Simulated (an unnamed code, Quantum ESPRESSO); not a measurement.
# BaTiO3 (Barioperovskite): modes at Γ and the response to a field, part 3 of 4

Which modes does BaTiO3 (Barioperovskite) have at the zone centre?

Quantum ESPRESSO 7.5; DFT LDA, scalar-relativistic, plane waves, PseudoDojo norm-conserving pseudopotentials.

So far. Step 5 (Linear response at Γ): The acoustic modes at Γ come out as far as 1.9 cm⁻¹ from zero, where they should vanish, a small numerical error; the Born charges miss their sum rule by 0.0068 e, which is good. The lowest optical mode is imaginary, 71i cm⁻¹, an instability at this level and on this k mesh. Step 6 (Zone-centre analysis): The rule moves no optical mode by more than 0.1 cm⁻¹. The relaxed cell has a, b, c = 3.926, 5.593, 5.603 Å (conventional setting).

### Step 8. Sum rules set otherwise: a sum rule for molecules or wires on a crystal

This rule also removes rotations, which suits wires and not a crystal; it is tried to see the harm.

Contents of dynmat.in:

```
&INPUT
  fildyn = 'g.dyn'
  asr    = 'one-dim'
  fileig = 'dynmat.eig'
  lperm  = .true.
/
```

On the command line:

```bash
$ dynmat.x -in dynmat.in > dynmat.out
```

The log of the run:

```text
[banner, memory and clock lines left out]
Program DYNMAT v.7.5

     Reading Dynamical Matrix from file g.dyn
     ...Force constants read
     ...epsilon and Z* read
asr rotation axis in 1D system=    3
     Acoustic Sum Rule: || Z*(ASR) - Z*(orig)|| =    5.025548E-01
     Acoustic Sum Rule: ||dyn(ASR) - dyn(orig)||=    1.800457E-01
     A direction for q was not specified:TO-LO splitting will be absent

     Polarizability (A^3 units)
     multiply by 0.365660 for Clausius-Mossotti correction
        26.414101    0.000000    0.000000
         0.000000   25.655416   -0.000000
         0.000000   -0.000000   24.363104

     IR activities are in (D/A)^2/amu units

# mode   [cm-1]    [THz]      IR
    1    -71.00   -2.1287   76.8992
    2     -0.00   -0.0000    0.0000
    3      0.00    0.0000    0.0000
    4      0.00    0.0000    0.0000
    5      0.00    0.0000    0.0000
    6    180.19    5.4021    7.3852
    7    182.44    5.4694    1.9762
    8    185.57    5.5634   64.3601
    9    239.52    7.1805   51.4420
   10    246.33    7.3847    6.0270
   11    290.29    8.7026    0.0415
   12    300.81    9.0180    0.0479
   13    468.42   14.0428    6.4163
   14    481.77   14.4432    4.4414
   15    510.64   15.3086    8.5164

Electronic dielectric permittivity tensor (relative, adimensional)
         6.395646    0.000000    0.000000
         0.000000    6.240669   -0.000000
         0.000000   -0.000000    5.976686

 ... with zone-center polar mode contributions
         9.117517   -0.000000   -0.000000
        -0.000000   75.508703    0.000000
        -0.000000    0.000000   46.101382

[end of the log left out, with the tail of the file of modes that dynmat.x writes under the same name]
```

The run ended normally, but on settings that are not sound.

The fault: a sum rule for molecules or wires on a crystal; 1 optical mode is projected out to zero frequency, as if it were a rotation.

For a crystal the rule has to be 'simple' or 'crystal'.

Zone-centre frequencies as printed; negative means imaginary. Modes:

```tsv
mode	frequency (cm⁻¹)
1	-71
2	0
3	0
4	0
5	0
6	180.2
7	182.4
8	185.6
9	239.5
10	246.3
11	290.3
12	300.8
13	468.4
14	481.8
15	510.6
```

### Step 9. Modes along a direction of q (1 0 0)

A longitudinal polar mode sets up a macroscopic field that stiffens it; the term hangs on the direction from which q goes to zero.

Contents of dynmat.in:

```
&INPUT
  fildyn = 'g.dyn'
  asr    = 'crystal'
  fileig = 'dynmat.eig'
  q(1)   = 1.0
  q(2)   = 0.0
  q(3)   = 0.0
/
```

On the command line:

```bash
$ dynmat.x -in dynmat.in > dynmat.out
```

The log of the run:

```text
[banner, memory and clock lines left out]
Program DYNMAT v.7.5

     Reading Dynamical Matrix from file g.dyn
     ...Force constants read
     ...epsilon and Z* read
     Acoustic Sum Rule: || Z*(ASR) - Z*(orig)|| =    4.755097E-03
     Acoustic Sum Rule: ||dyn(ASR) - dyn(orig)||=    7.085752E-05

     Polarizability (A^3 units)
     multiply by 0.365660 for Clausius-Mossotti correction
        26.414101    0.000000    0.000000
         0.000000   25.655416   -0.000000
         0.000000   -0.000000   24.363104

     IR activities are in (D/A)^2/amu units

# mode   [cm-1]    [THz]      IR
    1      0.00    0.0000    0.0000
    2      0.00    0.0000    0.0000
    3      0.00    0.0000    0.0000
    4    174.73    5.2382   28.3139
    5    179.50    5.3812    0.0189
    6    180.19    5.4021    7.3852
    7    200.07    5.9979   41.9498
    8    239.52    7.1805   51.4420
    9    288.32    8.6436    0.1024
   10    294.11    8.8172    0.0000
   11    300.81    9.0180    0.0479
   12    456.48   13.6849    3.5308
   13    485.47   14.5541    7.2201
   14    510.64   15.3086    8.5164
   15    686.59   20.5834   79.7671

   )
[end of the log left out, with the tail of the file of modes that dynmat.x writes under the same name]
```

Read from the output:

```
highest mode moved by the LO-TO term : 686.6 cm⁻¹
```

Zone-centre frequencies as printed; negative means imaginary. Modes:

```tsv
mode	frequency (cm⁻¹)
1	0
2	0
3	0
4	174.7
5	179.5
6	180.2
7	200.1
8	239.5
9	288.3
10	294.1
11	300.8
12	456.5
13	485.5
14	510.6
15	686.6
```

The field moves 3 modes; the highest of them now lies at 687 cm⁻¹, where the highest that moved away lay at 482.

### Step 10. Modes along a direction of q (0 0 1)

Contents of dynmat.in:

```
&INPUT
  fildyn = 'g.dyn'
  asr    = 'crystal'
  fileig = 'dynmat.eig'
  q(1)   = 0.0
  q(2)   = 0.0
  q(3)   = 1.0
/
```

On the command line:

```bash
$ dynmat.x -in dynmat.in > dynmat.out
```

The log of the run:

```text
[banner, memory and clock lines left out]
Program DYNMAT v.7.5

     Reading Dynamical Matrix from file g.dyn
     ...Force constants read
     ...epsilon and Z* read
     Acoustic Sum Rule: || Z*(ASR) - Z*(orig)|| =    4.755097E-03
     Acoustic Sum Rule: ||dyn(ASR) - dyn(orig)||=    7.085752E-05

     Polarizability (A^3 units)
     multiply by 0.365660 for Clausius-Mossotti correction
        26.414101    0.000000    0.000000
         0.000000   25.655416   -0.000000
         0.000000   -0.000000   24.363104

     IR activities are in (D/A)^2/amu units

# mode   [cm-1]    [THz]      IR
    1    -71.00   -2.1287   76.8992
    2      0.00    0.0000    0.0000
    3      0.00    0.0000    0.0000
    4      0.00    0.0000    0.0000
    5    174.73    5.2382   28.3139
    6    182.44    5.4694    1.9762
    7    188.06    5.6379    0.0301
    8    200.07    5.9979   41.9498
    9    288.32    8.6436    0.1024
   10    294.11    8.8172    0.0000
   11    300.75    9.0164    0.0007
   12    465.12   13.9440    4.5202
   13    481.77   14.4432    4.4414
   14    485.47   14.5541    7.2201
   15    699.89   20.9821   62.8406

   )
[end of the log left out, with the tail of the file of modes that dynmat.x writes under the same name]
```

Numbers from this step:

| Item | Value |
| --- | --- |
| highest mode moved by the LO-TO term | 699.9 cm⁻¹ |

Zone-centre frequencies as printed; negative means imaginary. Modes:

```tsv
mode	frequency (cm⁻¹)
1	-71
2	0
3	0
4	0
5	174.7
6	182.4
7	188.1
8	200.1
9	288.3
10	294.1
11	300.8
12	465.1
13	481.8
14	485.5
15	699.9
```

The field moves 3 modes; the highest of them now lies at 700 cm⁻¹, where the highest that moved away lay at 511.

### Step 11. The LO-TO splitting (1 1 1)

Contents of dynmat.in:

```
&INPUT
  fildyn = 'g.dyn'
  asr    = 'crystal'
  fileig = 'dynmat.eig'
  q(1)   = 1.0
  q(2)   = 1.0
  q(3)   = 1.0
/
```

On the command line:

```bash
$ dynmat.x -in dynmat.in > dynmat.out
```

The log of the run:

```text
[banners, grids, parts of the stress and lines that vanish by symmetry left out]
[banner, memory and clock lines left out]
Program DYNMAT v.7.5

     Reading Dynamical Matrix from file g.dyn
     ...Force constants read
     ...epsilon and Z* read
     Acoustic Sum Rule: || Z*(ASR) - Z*(orig)|| =    4.755097E-03
     Acoustic Sum Rule: ||dyn(ASR) - dyn(orig)||=    7.085752E-05

     Polarizability (A^3 units)
     multiply by 0.365660 for Clausius-Mossotti correction
        26.414101    0.000000    0.000000
         0.000000   25.655416   -0.000000
         0.000000   -0.000000   24.363104

     IR activities are in (D/A)^2/amu units

# mode   [cm-1]    [THz]      IR
    1     -0.00   -0.0000    0.0000
    2      0.00    0.0000    0.0000
[...]
14    502.55   15.0660    8.3445
   15    697.75   20.9181   71.8229

   )
[end of the log left out, with the tail of the file of modes that dynmat.x writes under the same name]
```

Numbers from this step:

```
highest mode moved by the LO-TO term : 697.8 cm⁻¹
```

Zone-centre frequencies as printed; negative means imaginary. Modes:

```tsv
mode	frequency (cm⁻¹)
1	0
2	0
3	0
4	102.2
5	178.6
6	182.1
7	187.7
8	223.6
9	288.3
10	294.1
11	300.8
12	457
13	483.2
14	502.6
15	697.8
```

The field moves 9 modes; the highest of them now lies at 698 cm⁻¹, where the highest that moved away lay at 511.

### Step 12. The same in the unnamed code

The same cell goes through another code at the same cutoff. The files are of one family, but the unnamed code's library holds files of its own making for some heavy elements, so those for Ba may differ. Its k mesh is centred on Γ.

This step: DFT LDA, scalar-relativistic, plane waves, norm-conserving pseudopotentials of its library (PseudoDojo's, some remade) (unnamed code).

Contents of input.yaml:

```yaml
crystal:
  lattice:
    - [3.926449056, 0.0, 0.0]
    - [0.0, 2.796404123, 2.801381932]
    - [0.0, -2.796404123, 2.801381932]
  atoms:
    - { symbol: Ba, position: [0.0, 0.0048684335, 0.0048684335] }
    - { symbol: Ti, position: [0.5, 0.5151837568, 0.5151837568] }
    - { symbol: O, position: [0.0, 0.4935175248, 0.4935175248] }
    - { symbol: O, position: [0.5, 0.4946415816, 0.9886687033] }
    - { symbol: O, position: [0.5, 0.9886687033, 0.4946415816] }
kpoints:
  mp_grid: { grid: [6, 6, 6] }
hamiltonian:
  xc: lda
  pseudopotentials: { kind: nc, accuracy: standard }
scf:
  occupations: { method: fixed }
output:
  eigenvalues: true
basis:
  ecutwfc: 1142.878
phonons:
  method: dfpt
  dielectric: true
  rigid_motions: translations
```

On the command line:

```bash
$ dft run input.yaml --threads 4 --pin off --max-ram 16384MiB --backend cpu --events-out ev --progress --plain --runs-dir out
```

The log of the run:

```text
Warning: basis.ecutwfc = 1142.878 eV is below the records' recommended 1142.878222 eV, and the density's cutoff is lower with it unless basis.ecutrho_ratio is high enough to keep the records' density cutoff: compare with a run at a higher cutoff
Engine: dft, aarch64-unknown-linux-gnu
Pseudopotentials: kind: nc
Pseudopotential: Ba, nc, valence charge 10, recommended cutoff 770 eV (normal), Ba.nc.paw (PseudoDojo's, or run here from an input of PseudoDojo's; its table is named by hamiltonian.pseudopotentials.accuracy)
Pseudopotential: Ti, nc, valence charge 12, recommended cutoff 1142.878222 eV (normal), Ti.nc.paw (PseudoDojo's, or run here from an input of PseudoDojo's; its table is named by hamiltonian.pseudopotentials.accuracy)
Pseudopotential: O, nc, valence charge 6, recommended cutoff 1142.878222 eV (normal), O.nc.paw (PseudoDojo's, or run here from an input of PseudoDojo's; its table is named by hamiltonian.pseudopotentials.accuracy)
Functional definition: SPW92
  exchange = slater_x
  correlation = pw_c
Crystal: 5 atoms, lattice volume = 61.518 Å³
Basis set: ecut = 1142.878 eV, 5425 PW (Γ), exchange–correlation on 90×90×90 points (8 copies of the dense FFT grid, shifted against one another)
Bands: 25, of which v1, the nominal top of the filled ones, is band 20 counted from 1 (19 counted from 0)
Symmetry: 4 space group operations
k-points: 112 of 216 (irreducible under 1 space group operation, time reversal used)
Non-local potential: Ba, projectors of the file, l = 0: 2, l = 1: 2, l = 2: 2, l = 3: 2
Non-local potential: Ti, projectors of the file, l = 0: 2, l = 1: 2, l = 2: 2
Non-local potential: O, projectors of the file, l = 0: 2, l = 1: 2, l = 2: 1
Initial density: superposition of atomic densities (chi_scale 0.1, normalization cell, long waves kept (reshape's long-wave potential 0.00 eV rms))
Initial wavefunctions: pseudopotential atomic-orbital guess
Functional: x = slater, c = lda
SCF iter   1: F=—  HF=-3737.049330 eV  |F-HF|=—  |Δ(HF+E_count)|=         —  Δρ=5.08e-2  dr2=1.63e0  ethr=3.10e-3  ⟨swp⟩=6.4  Hψ=11815  notcnv=0  defer=248
preconditioner: auto → Resta (q_TF=auto, 2.539 Å⁻¹)  ε∞=5.3  [insulator: Δε(μ)=2.508 eV  Ē_g=12.962 eV  n_scr=18 (ndim 8)  ℏωp=26.8 eV  f_vac=0.000  ε∞_Penn≈5.3]
SCF iter   2: F=—  HF=-3736.611458 eV  |F-HF|=—  |Δ(HF+E_count)|=   4.38e-1  Δρ=2.65e-2  dr2=4.30e-1  ethr=3.10e-3  ⟨swp⟩=3.5  Hψ=4436  notcnv=0  defer=267
SCF iter   3: F=—  HF=-3736.474966 eV  |F-HF|=—  |Δ(HF+E_count)|=   1.36e-1  Δρ=1.31e-2  dr2=1.05e-1  ethr=1.08e-3  ⟨swp⟩=2.7  Hψ=4892  notcnv=0  defer=293
SCF iter   4: F=—  HF=-3736.457108 eV  |F-HF|=—  |Δ(HF+E_count)|=   1.79e-2  Δρ=5.54e-3  dr2=1.79e-2  ethr=2.61e-4  ⟨swp⟩=3.5  Hψ=5573  notcnv=0  defer=332
SCF iter   5: F=—  HF=-3736.454095 eV  |F-HF|=—  |Δ(HF+E_count)|=   3.01e-3  Δρ=1.27e-3  dr2=8.40e-4  ethr=4.47e-5  ⟨swp⟩=2.8  Hψ=4268  notcnv=0  defer=334
SCF iter   6: F=—  HF=-3736.454057 eV  |F-HF|=—  |Δ(HF+E_count)|=   3.77e-5  Δρ=2.50e-4  dr2=2.65e-5  ethr=2.10e-6  ⟨swp⟩=2.9  Hψ=4977  notcnv=0  defer=336
SCF iter   7: F=—  HF=-3736.454058 eV  |F-HF|=—  |Δ(HF+E_count)|=   7.37e-7  Δρ=1.13e-4  dr2=5.43e-6  ethr=6.62e-8  ⟨swp⟩=2.1  Hψ=4355  notcnv=0  defer=317
SCF iter   8: F=—  HF=-3736.454058 eV  |F-HF|=—  |Δ(HF+E_count)|=   8.72e-8  Δρ=2.88e-5  dr2=2.15e-7  ethr=1.36e-8  ⟨swp⟩=2.0  Hψ=4361  notcnv=0  defer=272
SCF iter   9: F=—  HF=-3736.454001 eV  |F-HF|=—  |Δ(HF+E_count)|=   5.73e-5  Δρ=6.42e-6  dr2=2.47e-8  ethr=5.37e-10  ⟨swp⟩=2.7  Hψ=5178  notcnv=0  defer=230
SCF iter  10: F=—  HF=-3736.454000 eV  |F-HF|=—  |Δ(HF+E_count)|=   3.94e-9  Δρ=1.06e-6  dr2=5.86e-10  ethr=6.18e-11  ⟨swp⟩=2.6  Hψ=4630  notcnv=0  defer=230
SCF iter  11: F=-3736.454000 eV  HF=-3736.454000 eV  |F-HF|=2.86e-11  |Δ(HF+E_count)|=  2.86e-11  Δρ=3.89e-7  dr2=4.94e-11  ethr=1.00e-12  ⟨swp⟩=20.7  Hψ=27785  notcnv=0
SCF 1 converged in 11 iterations: F = -3736.454000 eV  dr2 = 4.94e-11
NSCF: frozen V_eff on 2 k-points
DFPT response loops at Γ: preconditioner auto → none (the input reference at scf.mixing.eps_inf says where Resta's filter doesn't serve); β = 0.50; Broyden in place of MSR1
── the response to a field inside a basis, on 8×8×8 k-points: an SCF that follows is theirs, and a resumed run solves both again ──
Bands: 21, of which v1, the nominal top of the filled ones, is band 20 counted from 1 (19 counted from 0)
k-points: 80 of 512 (time reversal used)
Initial density: handed on by an earlier stage of this run
Initial wavefunctions: pseudopotential atomic-orbital guess (no wavefunctions were taken with the density)
Eigensolver: Dense (80 Hₖ)
SCF iter   1: F=—  HF=-3736.441156 eV  |F-HF|=—  |Δ(HF+E_count)|=         —  Δρ=1.95e-4  dr2=2.19e-6  ethr=1.00e-1
preconditioner: auto → Resta (q_TF=auto, 2.539 Å⁻¹)  ε∞=7.2  [insulator: Δε(μ)=2.253 eV  Ē_g=10.759 eV  n_scr=18 (ndim 8)  ℏωp=26.8 eV  f_vac=0.000  ε∞_Penn≈7.2]
SCF iter   2: F=—  HF=-3736.441158 eV  |F-HF|=—  |Δ(HF+E_count)|=   2.18e-6  Δρ=1.03e-4  dr2=6.35e-7  ethr=5.49e-9
SCF iter   3: F=—  HF=-3736.441159 eV  |F-HF|=—  |Δ(HF+E_count)|=   9.43e-7  Δρ=3.07e-5  dr2=4.64e-7  ethr=1.59e-9
SCF iter   4: F=-3736.441159 eV  HF=-3736.441159 eV  |F-HF|=6.43e-10  |Δ(HF+E_count)|=   6.63e-8  Δρ=3.16e-6  dr2=3.26e-9  ethr=1.16e-9
SCF 1 converged in 4 iterations: F = -3736.441159 eV  dr2 = 3.26e-9
DFPT response loops at Γ: mixed as the last ones told, above
SCF converged after 11 iterations
Free energy (F): -3736.454000 eV
Harris-Foulkes:  -3736.454000 eV  (|F-HF|=2.86e-11)
Internal energy: -3736.454000 eV  (E = F + TS)
E sigma→0 (E₀):  -3736.454000 eV
Fermi energy:    10.564385 eV
--- Per-component energies (eV) ---
  E_band       = -123.045607
  E_kinetic    = 1711.393875
  E_local      = -2539.967196  (includes V_loc(G=0)·N_el)
  E_nonlocal   = -91.946218
  E_hartree    = 794.118293
  E_xc         = -754.185384
  E_vxc        = -790.762477  (∫ρ·V_xc dr)
  E_ewald      = -2855.867371
  E_smearing   = -0.000000  (= −TS)
  E_closure    = 0.000000  (closes the sum)
  Σ components = -3736.454000   (vs F -3736.454000, Δ=0.00e0)
--- Band table (eV; the first three rows and the last of 112) ---
  k-point 0: bands = [... 16 lower, 9.3492, 10.2873, 10.2948, 10.3670, 12.6113, 12.7386, 12.7990, 15.1381, ... 1 higher]
  k-point 1: bands = [... 16 lower, 9.1470, 9.7736, 10.1345, 10.2220, 12.6990, 13.1796, 13.2044, 15.1474, ... 1 higher]
  k-point 2: bands = [... 16 lower, 8.7759, 9.0107, 9.8741, 9.9646, 12.7695, 14.0300, 14.0328, 15.1453, ... 1 higher]
  k-point 111: bands = [... 16 lower, 8.2647, 10.4782, 10.5544, 10.5644, 15.1115, 15.1325, 15.1870, 17.4450, ... 1 higher]
--- Phonons (Γ-DFPT): 12 representative perturbations + reference, on 112 of 216 k-points (Σ response iterations 42) ---
  k mesh reduced under 1 symmetry operation, with k and −k counted as one. Each operation leaves every solved perturbation unchanged. A smaller set is not considered because the run solves the response to a homogeneous field
  ASR residual: 3.791e-4 → 0.000e0 eV/Å²; symmetrization residual: 3.827e-6 eV/Å²
  ASR residual per site (eV/Å²): 4.44e-5 3.79e-4 1.08e-4 7.09e-5 7.09e-5
  Γ frequencies (cm⁻¹): -70.71 0.00 0.00 0.00 168.65 174.67 177.82 200.13 238.87 283.41 289.11 296.02 480.33 484.17 509.61
  ε∞ (high-frequency dielectric tensor):
        6.436842    -0.000000    -0.000000
       -0.000000     6.247161    -0.000000
       -0.000000    -0.000000     5.983860
  softest optical mode at Γ: -70.71 cm⁻¹; the repairs (sum rule, projections) moved no ω² at Γ by more than (1.77 cm⁻¹)²
  Born effective charges Z* (e; rows j = field, columns β = displacement):
    site 0:
         2.76945   -0.00000   -0.00000
        -0.00000    2.81717   -0.00000
        -0.00000   -0.00000    2.79339
    site 1:
         7.06087    0.00000   -0.00000
         0.00000    6.74545   -0.00000
        -0.00000   -0.00000    6.22315
    site 2:
        -5.59781    0.00000    0.00000
         0.00000   -2.06456   -0.00000
         0.00000   -0.00000   -2.07573
    site 3:
        -2.11626    0.00000    0.00000
         0.00000   -3.74903    1.62552
         0.00000    1.51012   -3.47041
    site 4:
        -2.11626   -0.00000   -0.00000
        -0.00000   -3.74903   -1.62552
        -0.00000   -1.51012   -3.47041
  Z* charge neutrality: 1.381e-3 e pre-enforcement
  solved inside a basis spanned on kpoints, on 8×8×8 k-points, its susceptibility summed on 10×10×10: ε∞ is read to err by 2.2e-2, Z* by 3.7e-2 e (field_mesh: kpoints solves on kpoints); Z* is corrected for what the basis lacks
  optical modes at Γ without the LO–TO term, one row a degenerate level:
      ω (cm⁻¹)  modes    IR ((D/Å)²/amu)
        -70.71      1            77.2621
        168.65      1            27.7897
        174.67      1             8.4709
        177.82      1             1.4905
        200.13      1            42.2182
        238.87      1            50.2405
        283.41      1             0.1054
        289.11      1             0.0000
        296.02      1             0.0536
        480.33      1             4.6678
        484.17      1             7.4531
        509.61      1             8.7363
  optical modes at Γ + LO–TO along q̂ = [1.0000, 0.0000, 0.0000]:
      ω (cm⁻¹)  modes    IR ((D/Å)²/amu)
        168.65      1            27.7897
        174.67      1             8.4709
        175.65      1             0.0133
        200.13      1            42.2182
        238.87      1            50.2405
        283.41      1             0.1054
        289.11      1             0.0000
        296.02      1             0.0536
        453.90      1             3.6520
        484.17      1             7.4531
[...]
optical modes at Γ + LO–TO along q̂ = [0.0000, 1.0000, 0.0000]:
      ω (cm⁻¹)  modes    IR ((D/Å)²/amu)
[...]
optical modes at Γ + LO–TO along q̂ = [0.0000, 0.0000, 1.0000]:
      ω (cm⁻¹)  modes    IR ((D/Å)²/amu)
        -70.71      1            77.2621
        168.65      1            27.7897
        177.82      1             1.4905
        184.52      1             0.0386
        200.13      1            42.2182
        283.41      1             0.1054
        289.11      1             0.0000
        295.96      1             0.0006
        463.09      1             4.5486
        480.33      1             4.6678
        484.17      1             7.4531
        699.93      1            62.9135
```

The job ended after 4.6 min (4 threads; peak memory 3.3 GiB; 18 min of CPU time).

Numbers from this step:

| Item | Value |
| --- | --- |
| gap on the k-mesh | 2.047 eV |
| sum-rule residual before enforcement | 3.79e-4 eV/Å² |
| miss of the charge sum rule | 0.001381 e |
| estimated error of the dielectric tensor | 0.02162 |
| estimated error of the Born charges | 0.03710 e |
| highest optical zone-centre mode (no LO-TO term) | 509.6 cm⁻¹ |
| lowest optical zone-centre mode | -70.71 cm⁻¹ |
| mean high-frequency dielectric constant | 6.223 |
| largest Born charge in size (third of the trace) | 6.676 e |
| highest mode moved by the LO-TO term | 705.2 cm⁻¹ |

Transverse modes; imaginary modes left out. Lines of the infrared spectrum (strongest = 100):

```tsv
position (cm⁻¹)	label	IR intensity ((D/Å)²/amu), degenerate modes summed, relative
169	B2	55
175	A1	17
178	B1	3.0
200	B2	84
239	A1	100
283	B2	0.2
289	A2	0.0
296	A1	0.1
480	B1	9.3
484	B2	15
510	A1	17
```

### Step 13. The two compared: QE PseudoDojo and the unnamed code, library NC

Numbers from this step:

```
root-mean-square difference : 3.72 cm⁻¹
largest difference          : 6.08 cm⁻¹
```

The 12 of 12 modes that differ most. Frequencies side by side:

```tsv
q (reciprocal lattice)	mode	QE PseudoDojo (cm⁻¹)	unnamed code, library NC (cm⁻¹)
0 0 0	1	-71	-70.71
0 0 0	5	174.7	168.7
0 0 0	6	180.2	174.7
0 0 0	7	182.4	177.8
0 0 0	8	200.1	200.1
0 0 0	9	239.5	238.9
0 0 0	10	288.3	283.4
0 0 0	11	294.1	289.1
0 0 0	12	300.8	296
0 0 0	13	481.8	480.3
0 0 0	14	485.5	484.2
0 0 0	15	510.6	509.6
```

The two runs side by side. Further quantities:

```tsv
quantity	QE PseudoDojo	unnamed code, library NC
mean ε∞	6.204	6.223
largest Born charge in size (e; the first before, the second after the charge sum rule)	6.677	6.676
summed IR intensity ((D/Å)²/amu)	228.3	228.5
```

At the zone centre the largest difference (acoustic modes at Γ apart) is 1 % of the highest mode, but 3 % of the mode at 175 cm⁻¹ on which it sits.

(Continued in part 4 of 4.)

[Host names and launcher messages were left out of these logs when they were recorded.]

[Logs are printed without paths, hosts, clocks, repeated set-up lines and the standing remarks that a program may print on its own settings, such as how far it seeks lower states.]

[Hosts, paths, dates, database ids (printed as entryN), source tags and the programs' standing remarks are cut or masked in the printed files.]
